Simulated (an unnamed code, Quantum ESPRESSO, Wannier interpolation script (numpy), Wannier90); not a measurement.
# Turning the moments of 1T MoClI monolayer, part 2 of 2

Aim: see how the Hall vector of 1T MoClI monolayer follows the direction of the moments.

unnamed code; PBE with U = 1 eV on Mo, plane waves, spinors with spin–orbit coupling; Wannier interpolation.

So far. Step 4 (SCF on spinors, the unnamed code): The run ends ferromagnetic, in the typed pattern. Step 5 (Topological invariants): A finite Chern number means a quantised Hall conductance where the Fermi energy lies in the gap. But these bands overlap the next ones in energy by 0.87 eV, so the system conducts: the index belongs to the lowest 28 bands, and no quantised response follows.

**7. Berry-phase sums**

Level of this step: Wannier interpolation of PBE+U plane-wave DFT on spinors with spin-orbit coupling, norm-conserving fully relativistic potentials; rigid bands, intrinsic parts; majority spin along the axis (Wannier interpolation script (numpy)).

Now the model is summed over the zone. Several meshes show the convergence; the finer ones use the symmetry of the state to skip equivalent points.

A script picks the subspace from the projections, lowers the spread by a short descent, and takes spin and orbital operators from the orthonormalised projections. Pairs of states closer than 0.02 eV are damped in the spin and orbital sums (the key broadening serves the optics alone). Meshes are rounded to multiples of the Wannier mesh, and the results are averaged over the point group, which imposes its zeros and equalities. The tops of the windows are set anew from the energies on the Wannier mesh. The cell holds 16.1 Å along the normal, vacuum included. Logs give S/cm of that cell; tables and results give the sheet's conductance, and components with a current or field along the normal have no meaning. The axis is that of the majority spin, which the programs print as a positive magnetization.

berry.in

```
seed = w
model = projections
fermi_energy = 1.23077
temperature = 300
threads = 4
electrons = 20
moments = 0.000 -0.000 1.391  0.000 -0.000 0.060  0.000 -0.000 0.016
meshes = 48 48 1  104 104 1  160 160 1
reduce_mesh = true
outer_window = -16.18 10.91
frozen_window = -16.18 3.42
subspace_iterations = 15
spread_steps = 150
start = atomic
broadening = 0.05
plane = -0.5 -0.5 -0.0  1 0 0  0 1 0
plane_points = 61
node_window = 0.2
node_mesh = 14
tight_binding_limit = true
bands_file = bands.tsv
path = 0 0 0  0.5 0 0  0.33333333 0.33333333 0  0 0 0
check_window = 1.5
```

Run with:

```bash
python berry.py berry.in
```

Numbers of over 12 decimals in the logs are rounded to 6 here.

The log of the run:

```text
Wannier interpolation of Berry-phase quantities

 bands 62, functions 28, k-points 16 (4 4 1), neighbours 8
 states in the outer window: 50 to 53; frozen: 25 to 27
 subspace: Omega_I = 36.0860 A^2 after 15 iterations; least singular value of the projections 3.59e-01; spread descent 150 steps; share on the trial orbitals 0.9762
 total spread 42.3449 A^2
   n      centre (A)                     spread (A^2)
   1    0.0000    0.0000    9.0149     3.1587
   2    0.0000   -0.0012    8.9465     3.0512
   3   -0.0001   -0.0057    8.0842     1.4995
   4    0.0001   -0.0381    8.0834     1.7576
   5    0.0000    0.0200    8.1174     1.5129
   6    0.0003    0.0225    8.1188     1.5882
[...]
sums are averaged over 6 operations of the point group (3 with time reversal)
 Fermi level of the model for 20 electrons at 300 K: 1.2374 eV (+7 meV from the typed one)

 bands on the path within 1.5 eV of the Fermi level: miss against the run's own, r.m.s. 19.5 meV, largest 76 meV (602 levels)
 model ready after 3 s

 anomalous Hall conductivity at the Fermi level (S/cm)
   mesh            T = 0: yz          zx          xy    |  T: yz          zx          xy       seconds   points summed
   48   48    1          0.0         0.0       -92.2  |         0.0         0.0       -88.2       0.8      2304
  104  104    1          0.0         0.0       -77.8  |         0.0         0.0       -89.2       0.8      2016
  160  160    1          0.0         0.0       -89.5  |         0.0         0.0       -89.6       1.7      4592
 mesh 48 48 1: spin Hall z:xy x:yz y:zx     -42.2      -1.8      -3.5; orbital      82.7     -73.1     -79.5; Nernst   0.000   0.000  -0.247
 mesh 104 104 1: spin Hall z:xy x:yz y:zx     -42.5      -1.8      -3.5; orbital      84.7     -73.1     -78.2; Nernst   0.000   0.000  -0.217
 mesh 160 160 1: spin Hall z:xy x:yz y:zx     -42.7      -1.8      -3.5; orbital      85.0     -73.1     -78.6; Nernst   0.000   0.000  -0.215
 without the off-diagonal position elements, mesh 104 104 1, at T:         0.0         0.0       -90.0
 largest part removed by the averaging on the shifted mesh 48 48 1 (noise of model and mesh): ahc 0, shc 1, ohc 7

 at the Fermi level, T = 300 K: states below 20.000, density of states 0.935 /eV a cell
 anomalous Nernst conductivity yz zx xy (A/(m K)):     0.000     0.000    -0.215
 plasma energies xx yy zz (eV):    1.537    1.537    0.000
 spin moment of the model (muB):    0.000    0.000    1.998
 orbital moment about the atoms (muB):   0.0000   0.0000   0.0660
 spin Hall conductivity ((hbar/e) S/cm); rows current, columns field
   x         1.2        0.0        0.0
             0.0       -1.2       -1.8
             0.0        3.5        0.0
   y         0.0       -1.2        1.8
            -1.2        0.0        0.0
            -3.5        0.0        0.0
   z         0.0      -42.7        0.0
            42.7        0.0        0.0
             0.0        0.0        0.0
 orbital (atom-centred) Hall conductivity ((hbar/e) S/cm); rows current, columns field
   x        85.2        0.0        0.0
             0.0      -85.2      -73.1
             0.0       78.6        0.0
   y         0.0      -85.2       73.1
           -85.2        0.0        0.0
           -78.6        0.0        0.0
   z         0.0       85.0        0.0
           -85.0        0.0        0.0
             0.0        0.0        0.0
 Berry curvature dipole D_ab:   0.0000   0.0001   0.0000  -0.0001   0.0000   0.0000   0.0000   0.0000   0.0000

[...]
curvature map on 61 x 61 points: largest |Omega| x y z (A^2)        1.2        1.3      118.0

 touching points of neighbouring bands within 0.2 eV: 0 found (0 s; the search isn't exhaustive)
    k (fractional)              lower band  E-EF (eV)  Chern number

 done after 8 s
```

Wall time 8.2 s (4 threads of Arm Neoverse V2, shared host); peak memory 0.14 GiB.

The model follows the run's bands within 1.5 eV of the Fermi energy to 20 meV r.m.s. and 76 meV at worst, inside the 50 and 400 meV that were set as limits.

On the meshes from coarse to fine the Hall conductance at 300 K reads -0.367, -0.371 and -0.373 e²/h. The last step changes it by under 1 %, so at the Fermi energy the sum has settled for this model.

On the meshes from coarse to fine the spin Hall component z:xy at 300 K reads -0.176, -0.177 and -0.178 (hbar/e) e²/h. The last step changes it by under 1 %, so at the Fermi energy the sum has settled for this model.

T = 300 K, mesh [160, 160, 1]. Table of anomalous Hall conductivity, xy by shift of the Fermi energy, zero at the neutral filling:

shift of the Fermi energy (eV), anomalous Hall conductivity, xy (e²/h) and a bar from the least value:
```
    -1.50       0.18 #######################
    -1.35       0.57 ##############################
    -1.20       0.12 ######################
    -1.05       0.15 ######################
    -0.95       0.01 ####################
    -0.80       0.00 ####################
    -0.65      -0.01 ####################
    -0.50      -0.02 ###################
    -0.35      -0.28 ###############
    -0.20      -0.13 #################
    -0.05      -0.44 ############
     0.00      -0.37 #############
     0.05      -0.32 ##############
     0.20      -0.34 ##############
     0.35      -0.51 ###########
     0.50      -0.51 ###########
     0.65      -1.09 
     0.80      -0.06 ###################
     0.95       0.02 ####################
     1.05      -0.94 ###
     1.20      -0.18 #################
     1.35      -0.08 ##################
     1.50       0.42 ###########################
```

T = 300 K, mesh [160, 160, 1]. The spin Hall conductivity, z:xy by shift of the Fermi energy, zero at the neutral filling:

| shift of the Fermi energy (eV) | spin Hall conductivity, z:xy ((hbar/e) e²/h) |
| --- | --- |
| -1.50 | -0.087 |
| -1.35 | -0.288 |
| -1.20 | -0.077 |
| -1.05 | -0.078 |
| -0.95 | -0.002 |
| -0.80 | 0 |
| -0.65 | -0.005 |
| -0.50 | -0.012 |
| -0.35 | -0.137 |
| -0.20 | -0.07 |
| -0.05 | -0.209 |
| 0.00 | -0.178 |
| 0.05 | -0.154 |
| 0.20 | -0.169 |
| 0.35 | -0.254 |
| 0.50 | -0.275 |
| 0.65 | -0.599 |
| 0.80 | -0.751 |
| 0.95 | -0.436 |
| 1.05 | 0.238 |
| 1.20 | 0.146 |
| 1.35 | -0.128 |
| 1.50 | 0.019 |

**8. The state with spin–orbit coupling, the unnamed code**

The moments are set along another axis, and the chain is run anew.

Starting order: parallel moments, majority spin along (1.00, 0.00, 0.00).

input.yaml

```yaml
crystal:
  lattice:
    - [3.8167240952, 0.0, 0.0]
    - [-1.9083620476, 3.3053800257, 0.0]
    - [0.0, 0.0, 16.13]
  atoms:
    - { symbol: Mo, position: [0.0, 0.0, 0.5069020205], spin: 2.0, spin_axis: [1.0, 0.0, 0.0] }
    - { symbol: Cl, position: [0.3333333333, 0.6666666667, 0.59064569] }
    - { symbol: I, position: [0.6666666667, 0.3333333333, 0.4024522895] }
kpoints:
  mp_grid: { grid: [6, 6, 1] }
  band_path:
    path:
      - [0.0, 0.0, 0.0]
      - [0.5, 0.0, 0.0]
      - [0.3333333333, 0.3333333333, 0.0]
      - [0.0, 0.0, 0.0]
    npoints: 15
scf:
  occupations: { method: fermi_dirac, width: 0.05 }
  n_extra_bands: 10
  max_iter: 120
hamiltonian:
  xc: pbe
  pseudopotentials: { kind: nc_fr }
  hubbard: { sites: [{ species: Mo, l: d, u_eff: 1.0 }] }
magnetization:
  noncollinear: true
  spin_orbit: true
basis:
  ecutwfc: 870.0
output:
  write_bands: true
  eigenvalues: true
checkpoint:
  write: ck
```

Run with:

```bash
dft run input.yaml --threads 4 --pin off --max-ram 10240MiB --backend cpu --events-out ev --progress --plain --runs-dir out
```

The log of the run:

```text
[...]
Crystal: 3 atoms, lattice volume = 203.492 Å³
Basis set: ecut = 870 eV, 11819 PW (Γ)
Bands: 38, of which v1, the nominal top of the filled ones, is band 28 counted from 1 (27 counted from 0)
Symmetry: 2 space group operations
[...]
k-points: 21 of 36
Projection manifold: j_resolved (fully-relativistic pseudo-atomic orbitals)
[...]
k-point 0: bands = [... 24 lower, -0.9123, -0.7373, -0.4520, 0.6951, 0.9656, 1.5091, 2.4119, 2.4265, ... 6 higher]
  k-point 1: bands = [... 24 lower, -0.8148, -0.4267, -0.0007, 0.7084, 1.4410, 1.7321, 1.8958, 2.3384, ... 6 higher]
  k-point 2: bands = [... 24 lower, -1.0901, -0.1148, 0.2209, 0.4656, 2.0955, 2.1347, 2.2816, 2.4247, ... 6 higher]
  k-point 20: bands = [... 24 lower, -0.7812, -0.0729, 0.1011, 0.9700, 1.8784, 2.0501, 2.3427, 2.6437, ... 6 higher]
Occupation matrices written to <dir>
[key lines of the parts left out:]
SCF converged after 28 iterations
Magnetization: |M| = 1.9946 μB,  M = (+1.9946, +0.0000, +0.0000) μB
Free energy (F): -2709.926513 eV
Fermi energy:    1.237603 eV
```

Run time: 1.9 min. Hardware: 4 threads; peak memory 2.7 GiB.

Numbers from this step:

- Fermi energy: 1.238 eV
- magnetization: 1.995 μB

The run ends ferromagnetic, in the typed pattern.

**9. The Wannier set**

The Wannier step is made anew for this run.

Trial orbitals: Mo 5s, Mo 4d, Cl 3s, Cl 3p, I 5s and I 5p (28 spinor functions). The windows are counted from the Fermi energy of the run before: outer to 10.0 eV above it, frozen to 1.9 eV.

input.yaml, the sections that differ from step 8:

```yaml
kpoints:
  mp_grid: { grid: [6, 6, 1] }
checkpoint:
  read: ck
  post_process_only: true
output:
  wannier:
    kmesh: [4, 4, 1]
    projections:
      - { species: Mo, l: s, shell: 5 }
      - { species: Mo, l: d, shell: 4 }
      - { species: Cl, l: s, shell: 3 }
      - { species: Cl, l: p, shell: 3 }
      - { species: I, l: s, shell: 5 }
      - { species: I, l: p, shell: 5 }
    seedname: w
    disentanglement:
      window: [-16.18, 11.24]
      frozen_window: [-16.18, 3.18]
      conv_tol: 1.0e-07
      mix: 1.0
    minimise: true
    conv_tol: 1.0e-05
    max_iter: 1500
    write_tb: true
    ahc: { kmesh: [16, 16, 1], sigma_tolerance_s_per_cm: 50.0 }
# crystal, scf, hamiltonian, magnetization, basis: as in step 8
```

The log of the run:

```text
[...]
Crystal: 3 atoms, lattice volume = 203.492 Å³
Basis set: ecut = 870 eV, 11819 PW (Γ)
Bands: 38, of which v1, the nominal top of the filled ones, is band 28 counted from 1 (27 counted from 0)
Symmetry: 2 space group operations
[...]
k-points: 21 of 36
Projection manifold: j_resolved (fully-relativistic pseudo-atomic orbitals)
[...]
--- Band table (eV; the first three rows and the last of 21) ---
  k-point 0: bands = [... 24 lower, -0.9123, -0.7373, -0.4520, 0.6951, 0.9656, 1.5091, 2.4119, 2.4265, ... 6 higher]
  k-point 1: bands = [... 24 lower, -0.8148, -0.4267, -0.0007, 0.7084, 1.4410, 1.7321, 1.8958, 2.3384, ... 6 higher]
  k-point 2: bands = [... 24 lower, -1.0901, -0.1148, 0.2209, 0.4656, 2.0955, 2.1347, 2.2816, 2.4247, ... 6 higher]
  k-point 20: bands = [... 24 lower, -0.7812, -0.0729, 0.1011, 0.9700, 1.8784, 2.0501, 2.3427, 2.6437, ... 6 higher]
[...]
[key lines of the parts left out:]
Magnetization: |M| = 1.9946 μB,  M = (+1.9946, +0.0000, -0.0000) μB
Free energy (F): -2709.926513 eV
Fermi energy:    1.237603 eV
```

Run time: 2.4 min. Hardware: 4 threads; peak memory 2.7 GiB; 9.6 min of CPU time.

Numbers from this step:

```
gauge-invariant spread                         : 35.11 Å²
total spread                                   : 40.99 Å²
line searches of the spread                    : 90
subspace iterations                            : 80
mean miss of frozen states between mesh points : 0.008541 eV
```

The run warns that some states missed the solver's threshold; the test on the path below shows whether that reached the model.

**10. Sums over the zone**

The script again builds its own model from the overlaps and sums it.

Edit berry.in of step 7 so:

```diff
@@ -2,3 +2,3 @@
 model = projections
-fermi_energy = 1.23077
+fermi_energy = 1.23760
 temperature = 300
@@ -6,3 +6,3 @@
 electrons = 20
-moments = 0.000 -0.000 1.391  0.000 -0.000 0.060  0.000 -0.000 0.016
+moments = 1.386 0.000 -0.000  0.060 0.000 0.000  0.016 0.000 0.000
 meshes = 48 48 1  104 104 1  160 160 1
@@ -10,3 +10,3 @@
 outer_window = -16.18 10.91
-frozen_window = -16.18 3.42
+frozen_window = -16.18 3.43
 subspace_iterations = 15
```

Run with:

```bash
python berry.py berry.in
```

The log of the run:

```text
Wannier interpolation of Berry-phase quantities

 bands 62, functions 28, k-points 16 (4 4 1), neighbours 8
 states in the outer window: 50 to 53; frozen: 25 to 27
 subspace: Omega_I = 36.2701 A^2 after 15 iterations; least singular value of the projections 3.59e-01; spread descent 150 steps; share on the trial orbitals 0.9760
 total spread 42.1662 A^2
   n      centre (A)                     spread (A^2)
   1    0.0037   -0.0077    8.9770     3.1162
   2   -0.0037   -0.0077    8.9770     3.1162
   3   -0.0013   -0.0454    8.0976     1.6299
   4    0.0013   -0.0454    8.0976     1.6299
   5    0.0007    0.0208    8.1141     1.5694
   6   -0.0007    0.0208    8.1141     1.5694
[...]
sums are averaged over 2 operations of the point group (0 with time reversal)
 Fermi level of the model for 20 electrons at 300 K: 1.2453 eV (+8 meV from the typed one)

 bands on the path within 1.5 eV of the Fermi level: miss against the run's own, r.m.s. 17.8 meV, largest 81 meV (606 levels)
 model ready after 3 s

 anomalous Hall conductivity at the Fermi level (S/cm)
   mesh            T = 0: yz          zx          xy    |  T: yz          zx          xy       seconds   points summed
   48   48    1         -2.2         0.0         0.0  |        -2.3         0.0         0.0       0.9      2304
  104  104    1         -2.3         0.0         0.0  |        -2.3         0.0         0.0       2.0      5616
  160  160    1         -2.2         0.0         0.0  |        -2.3         0.0         0.0       4.9     13120
 mesh 48 48 1: spin Hall z:xy x:yz y:zx     -14.5      -1.0      -3.3; orbital     -90.1     -65.8    -311.6; Nernst   0.000   0.000   0.000
 mesh 104 104 1: spin Hall z:xy x:yz y:zx     -14.6      -0.9      -3.3; orbital     -89.9     -65.8    -310.7; Nernst   0.000   0.000   0.000
 mesh 160 160 1: spin Hall z:xy x:yz y:zx     -14.6      -0.9      -3.3; orbital     -90.0     -65.8    -310.7; Nernst   0.000   0.000   0.000
 without the off-diagonal position elements, mesh 104 104 1, at T:        -2.1         0.0         0.0
 largest part removed by the averaging on the shifted mesh 48 48 1 (noise of model and mesh): ahc 0, shc 0, ohc 1

 at the Fermi level, T = 300 K: states below 20.000, density of states 0.910 /eV a cell
[...]
plasma energies xx yy zz (eV):    1.402    1.336    0.000
 spin moment of the model (muB):    1.995    0.000    0.000
 orbital moment about the atoms (muB):   0.0919   0.0000   0.0000
 spin Hall conductivity ((hbar/e) S/cm); rows current, columns field
   x         0.3        0.0        0.0
             0.0        0.3       -0.9
             0.0        1.0        0.0
   y         0.0       -2.7        1.5
            -6.3        0.0        0.0
            -3.3        0.0        0.0
   z         0.0      -14.6        0.3
           -11.0        0.0        0.0
            -0.9        0.0        0.0
 orbital (atom-centred) Hall conductivity ((hbar/e) S/cm); rows current, columns field
   x        89.3        0.0        0.0
             0.0       75.8      -65.8
             0.0     -155.0        0.5
   y         0.0       51.3       78.1
          -172.4        0.0        0.0
          -310.7        0.0        0.0
   z         0.0      -90.0        2.9
          -155.1        0.0        0.0
            16.9        0.0        0.0
 Berry curvature dipole D_ab:   0.0000   0.0006   0.0151   0.0004   0.0000   0.0000   0.0000   0.0000   0.0000

[...]
curvature map on 61 x 61 points: largest |Omega| x y z (A^2)        1.3        1.2       73.9

 touching points of neighbouring bands within 0.2 eV: 0 found (0 s; the search isn't exhaustive)
    k (fractional)              lower band  E-EF (eV)  Chern number

 done after 14 s
```

Elapsed: 14 s, on 4 threads; peak memory 0.13 GiB; 44 s of CPU time.

The model follows the run's bands within 1.5 eV of the Fermi energy to 18 meV r.m.s. and 81 meV at worst, inside the 50 and 400 meV that were set as limits.

The magnetic point group allows no Hall current in the plane, so the Hall and Nernst sums vanish at every filling.

**11. Side by side**

| run | Hall conductance, xy (e²/h) | Nernst conductance, xy (nA/K) | miss along the path near the Fermi energy, r.m.s. (eV) | core-minutes |
| --- | --- | --- | --- | --- |
| spin along (0.00, 0.00, 1.00) | -0.373 | -0.346 | 0.0195 | 11 |
| spin along (1.00, 0.00, 0.00) | 0 | 0 | 0.0178 | 18 |

**12. Results**

| Quantity | Value |
| --- | --- |
| Hall conductance, xy, spin along (0.00, 0.00, 1.00) | -0.373 e²/h |
| Hall conductance, xy, spin along (1.00, 0.00, 0.00) | 0 e²/h |

What this shows: The sheet's Hall conductance is -0.373 e²/h with the spin along the normal and 0 e²/h with it in the plane, where the symmetry of this direction forbids it at every filling. The free energy is lowest for spin along (1.00, 0.00, 0.00), by 2.9 meV a cell; on these meshes that difference is a rough guide at best. Only the intrinsic part is computed; wherever there are carriers, scattering adds side-jump and skew parts of either sign. The typed magnetic state was kept; it was not shown to be the lowest, and a real sample may order otherwise.

[Logs and program files are shortened in this print: banners, set-up blocks, solver, clock and traceback lines can be left out without a mark of their own.]

[Logs are printed without paths, hosts, clocks, repeated set-up lines and the standing remarks that a program may print on its own settings, such as how far it seeks lower states.]

[Hosts, paths, dates, database ids (printed as entryN), source tags and the programs' standing remarks are cut or masked in the printed files.]

[Where a cell is said to come from a database of computed structures, the database is the Materials Project.]

[Lattice constants of own cells that a recipe calls measured were typed without a cited source.]

[This study's Quantum ESPRESSO runs used version 7.5.]
